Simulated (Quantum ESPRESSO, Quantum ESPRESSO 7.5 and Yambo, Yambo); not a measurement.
## Excitons of ZrSe2 (1T monolayer): kernels and approximations

Aim: the absorption spectrum of ZrSe2 (1T monolayer) with electron-hole interaction, and what each part of the kernel does.

Method: PBE and many-body steps on it, plane waves, in Quantum ESPRESSO 7.5 and Yambo 5.3.0.

### 1. The structure

The cell holds 3 atoms: 1 Zr and 2 Se. Its edges and angles: a = 3.808 Å, b = 3.808 Å, c = 16.000 Å, α = 90.0°, β = 90.0°, γ = 120.0°. Vacuum lies along c.

The structure was relaxed with PBE. The runs that relaxed it are not among those shown.

### 2. Empty states on the mesh, 6×6×1 mesh, 124 bands

This step: Quantum ESPRESSO 7.5; DFT, PBE, plane waves, norm-conserving pseudopotentials.

The sums over transitions need many empty states on a uniform mesh; this step solves for them.

pw.in reads:

```
&control
  calculation = 'nscf'
  prefix = 'x'
  outdir = 'o'
  pseudo_dir = 'pseudo'
/
&system
  ibrav = 0
  nat = 3
  ntyp = 2
  ecutwfc = 104.0
  nbnd = 124
  force_symmorphic = .true.
/
&electrons
  conv_thr = 1e-9
  electron_maxstep = 80
  diago_full_acc = .true.
  diago_thr_init = 5e-6
/
ATOMIC_SPECIES
  Zr 91.224 Zr.upf
  Se 78.971 Se.upf
CELL_PARAMETERS angstrom
  3.8082320812 -0.0000000003 0.0000000000
  -1.9041160403 3.2980257260 0.0000000000
  0.0000000000 0.0000000000 16.0000000000
ATOMIC_POSITIONS crystal
  Zr 0.0000000000 0.0000000000 0.5000000000
  Se 0.3333333333 0.6666666667 0.5985386353
  Se 0.6666666667 0.3333333333 0.4014613647
K_POINTS automatic
  6 6 1 0 0 0
```

Run with:

```bash
> OMP_NUM_THREADS=1 mpirun -n 8 pw.x -nk 4 -in pw.in > pw.out
```

Log:

```text
Program PWSCF v.7.5 starts

     This program is part of the open-source Quantum ESPRESSO suite
     for quantum simulation of materials; please cite
         "P. Giannozzi et al., J. Phys.:Condens. Matter 21 395502 (2009);
         "P. Giannozzi et al., J. Phys.:Condens. Matter 29 465901 (2017);
         "P. Giannozzi et al., J. Chem. Phys. 152 154105 (2020);
     in publications or presentations arising from this work. More details at

     Atomic positions and unit cell read from directory:
     o/x.save/

     Message from routine setup:
[...]
20.9462  20.9593  21.4858  21.6412  22.2243  22.4484  22.7003  22.8645
     [... 4 further rows ...]
    31.7019  32.4844  32.7698  32.8043  32.9897  33.6780  33.7129  33.7595
    34.0868  34.2084  34.3552  34.5406

          k =-0.0000-0.5774 0.0000 ( 24312 PWs)   bands (ev):

     [... further k-points ...]

     highest occupied, lowest unoccupied level (ev):     0.1713    0.7009

     XML data file, pseudopotentials, collected wavefunctions

=------------------------------------------------------------------------------=
   JOB DONE.
=------------------------------------------------------------------------------=
```

Wall time 35 s (8 MPI ranks of AMD EPYC 7R43, shared host); peak memory 1.6 GiB; 4.5 min of CPU time.

This step gave:

| Item | Value |
| --- | --- |
| gap | 0.5296 eV |
| k of the valence top | 0, 0, 0 |
| k of the conduction bottom | 0, -0.5, 0 |
| least direct gap | 1.129 eV |
| k points computed | 7 |
| lowest point of the top converged band, above the valence top | 34.33 eV |

On this mesh the gap is 0.530 eV.

The density comes from a self-consistent run that is not shown.

### 3. Conversion and set-up

This step: Yambo 5.3.0; conversion and set-up on PBE, plane waves, norm-conserving pseudopotentials.

The states are converted to the many-body program's format and the q mesh is built.

Run with:

```bash
> (cd o/x.save; p2y > p2y.log; mv SAVE ../..); yambo > setup.log
```

Log:

```text
 Yambo, version 5.3.0

 [02] CORE Variables Setup
 =========================

  [02.01] Unit cells
  ==================

  Cell kind             :  HCP
  Atoms in the cell     :  Zr  Se
  number of Zr atoms    :  1
  number of Se atoms    :  2

  List of atomic masses
  Mass of Zr    :  91.22400
  Mass of Se    :  78.97100

  List of atomic coordinates    : [cc]
  Zr1       :   0.00000   0.00000  15.11781  order 1
  Se1       :  0.18120E-10   4.1549       18.097      order 2
  Se2       :   3.59826   2.07746  12.13843  order 3

[...]
BZ  Q-points                                      :   36

 K/Q-points units:
 rlu = crystal or reduced units; cc = cartesian coordinates; iku = interal k-units

 Q [1]          [rlu]:  0.000000  0.000000  0.000000
 Q [2]          [rlu]:  0.51729E-17  0.16667       0.0000
 Q [3]          [rlu]:  0.10346E-16  0.33333       0.0000
 Q [4]          [rlu]: -0.15519E-16 -0.50000       0.0000
 Q [5]          [rlu]:  0.166667  0.166667  0.000000
 Q [6]          [rlu]:  0.166667  0.333333  0.000000
 Q [7]          [rlu]:  0.333333  0.333333  0.000000

  [03.01] X indexes
  =================

   [03.01.01] Sigma indexes
   ========================

 [06] Game Over & Game summary
```

### 4. Screening and self-energy, 6×6×1 mesh, 124 bands, screening to 108.8 eV

Now the one-shot GW correction: screening in the RPA, then the self-energy of the levels asked for.

This step: G0W0 on PBE, plane waves, norm-conserving pseudopotentials.

gw1.in reads:

```
HF_and_locXC
gw0
dyson
ppa
em1d
rim_cut
rim_w
RandQpts= 3000000
RandGvec= 100 RL
CUTGeo= "slab z"
RandGvecW= 9 RL
EXXRLvcs= 104 Ry
VXCRLvcs= 416 Ry
Chimod= "HARTREE"
% BndsRnXp
 1 | 124 |
%
NGsBlkXp= 8 Ry
% LongDrXp
 1 | 1 | 0 |
%
% GbndRnge
 1 | 124 |
%
DysSolver= "n"
ExtendOut
PPAPntXp= 27.21138 eV
% QPkrange
 1 | 1 | 29 | 32 |
 4 | 4 | 29 | 32 |
%
```

Run with:

```bash
> OMP_NUM_THREADS=2 mpirun -n 4 yambo -F gw1.in -J gw1 -C gw1 > gw1.log
```

Log:

```text
 Yambo, version 5.3.0

 [02] CORE Variables Setup
 =========================

  [... cell, symmetries and grids as in the set-up ...]

  [02.05] Energies & Occupations
  ==============================

  [X] === General ===
  [X] Electronic Temperature                        :  0.000000  0.000000 [eV K]
  [X] Bosonic    Temperature                        :  0.000000  0.000000 [eV K]
  [X] Finite Temperature mode                       : no
  [X] El. density                                   :  0.29858E+24 [cm-3]
[...]
QP @ state[ 1 ] b range                          :   29   32
  QP @ state[ 2 ] K range                          :   4   4
  QP @ state[ 2 ] b range                          :   29   32
  GF energies kind                                 : Perdew, Burke & Ernzerhof(X)+Perdew, Burke & Ernzerhof(C)
  GF WF`s kind                                     : Perdew, Burke & Ernzerhof(X)+Perdew, Burke & Ernzerhof(C)
  Xs energies kind                                 : Perdew, Burke & Ernzerhof(X)+Perdew, Burke & Ernzerhof(C)
  Xs WF`s kind                                     : Perdew, Burke & Ernzerhof(X)+Perdew, Burke & Ernzerhof(C)

 [14] Game Over & Game summary
```

This step gave:

* G0W0 gap on the points computed: 1.503 eV
* starting gap on the mesh: 0.5296 eV
* k of the valence top: 0, 0, 0
* k of the conduction bottom: 0, -0.5, 0
* least direct G0W0 gap on the computed points: 2.265 eV

The gap on the mesh goes from 0.53 eV to 1.50 eV, a correction of +0.97 eV.

The gap opens by 0.974 eV; the next steps shift the empty bands rigidly by 1.136 eV, the correction at the start's least direct gap.

### 5. Empty states on the mesh, 6×6×1 mesh, 53 bands

This step: Quantum ESPRESSO 7.5; DFT, PBE, plane waves, norm-conserving pseudopotentials.

pw.in: that of step 2 with these lines changed.

```diff
@@ -11,3 +11,3 @@
   ecutwfc = 104.0
-  nbnd = 124
+  nbnd = 53
   force_symmorphic = .true.
```

Run with:

```bash
> OMP_NUM_THREADS=1 mpirun -n 8 pw.x -nk 4 -in pw.in > pw.out
```

Log:

```text
[banner, memory and clock lines left out]
Program PWSCF v.7.5 starts

     Atomic positions and unit cell read from directory:
     o/x.save/

     Message from routine setup:
     using ibrav=0 with symmetry is DISCOURAGED, use correct ibrav instead

     bravais-lattice index     =            0
     lattice parameter (alat)  =       7.1965  a.u.
     unit-cell volume          =    1356.1072 (a.u.)^3
     number of atoms/cell      =            3
     number of atomic types    =            2
     number of electrons       =        60.00
[...]
12.8991  13.2090  14.3185  14.6118  14.8992

          k = 0.0000 0.3849 0.0000 ( 24272 PWs)   bands (ev):

  -206.9615-206.9615-146.4448-146.4448-146.4448-146.4448-146.4402-146.4402
[...]
2.8703   4.4001   4.7113   6.0654   6.5200   6.9467   7.3777   7.8618
     9.0216  10.1508  10.2883  10.4810  10.5204  10.8212  11.3307  12.0109
    12.4201  12.9003  13.3428  13.7400  13.9218

          k =-0.0000-0.5774 0.0000 ( 24312 PWs)   bands (ev):

     [... further k-points ...]

     highest occupied, lowest unoccupied level (ev):     0.1713    0.7009

     XML data file, pseudopotentials, collected wavefunctions
```

Wall time 10 s (8 MPI ranks); peak memory 1.1 GiB.

Numbers from this step:

```
gap                                                           : 0.5296 eV
k of the valence top                                          : 0, 0, 0
k of the conduction bottom                                    : 0, -0.5, 0
least direct gap                                              : 1.129 eV
k points computed                                             : 7
lowest point of the top converged band, above the valence top : 13.47 eV
```

On this mesh the gap is 0.530 eV.

### 6. Conversion and set-up

This step: Yambo 5.3.0; conversion and set-up on PBE, plane waves, norm-conserving pseudopotentials.

Run with:

```bash
> (cd o/x.save; p2y > p2y.log; mv SAVE ../..); yambo > setup.log
```

Log:

```text
 Yambo, version 5.3.0

 [02] CORE Variables Setup
 =========================

  [02.01] Unit cells
  ==================

  Cell kind             :  HCP
  Atoms in the cell     :  Zr  Se
  number of Zr atoms    :  1
  number of Se atoms    :  2

  List of atomic masses
  Mass of Zr    :  91.22400
  Mass of Se    :  78.97100

  List of atomic coordinates    : [cc]
  Zr1       :   0.00000   0.00000  15.11781  order 1
  Se1       :  0.18120E-10   4.1549       18.097      order 2
  Se2       :   3.59826   2.07746  12.13843  order 3

[...]
BZ  Q-points                                      :   36

 K/Q-points units:
 rlu = crystal or reduced units; cc = cartesian coordinates; iku = interal k-units

 Q [1]          [rlu]:  0.000000  0.000000  0.000000
 Q [2]          [rlu]:  0.51729E-17  0.16667       0.0000
 Q [3]          [rlu]:  0.10346E-16  0.33333       0.0000
 Q [4]          [rlu]: -0.15519E-16 -0.50000       0.0000
 Q [5]          [rlu]:  0.166667  0.166667  0.000000
 Q [6]          [rlu]:  0.166667  0.333333  0.000000
 Q [7]          [rlu]:  0.333333  0.333333  0.000000

  [03.01] X indexes
  =================

   [03.01.01] Sigma indexes
   ========================

 [06] Game Over & Game summary
```

(Part 1 of 5 ends here.)

[Paths, hosts, dates, memory and timing lines, banners, echoed tables and standing remarks are left out of the program output.]

[Logs are printed without paths, hosts, clocks, repeated set-up lines and the standing remarks that a program may print on its own settings, such as how far it seeks lower states.]

[Runs of the session that timed out or met a known fault of the program may be left out.]

[Hosts, paths, dates, database ids (printed as entryN), source tags and the programs' standing remarks are cut or masked in the printed files.]
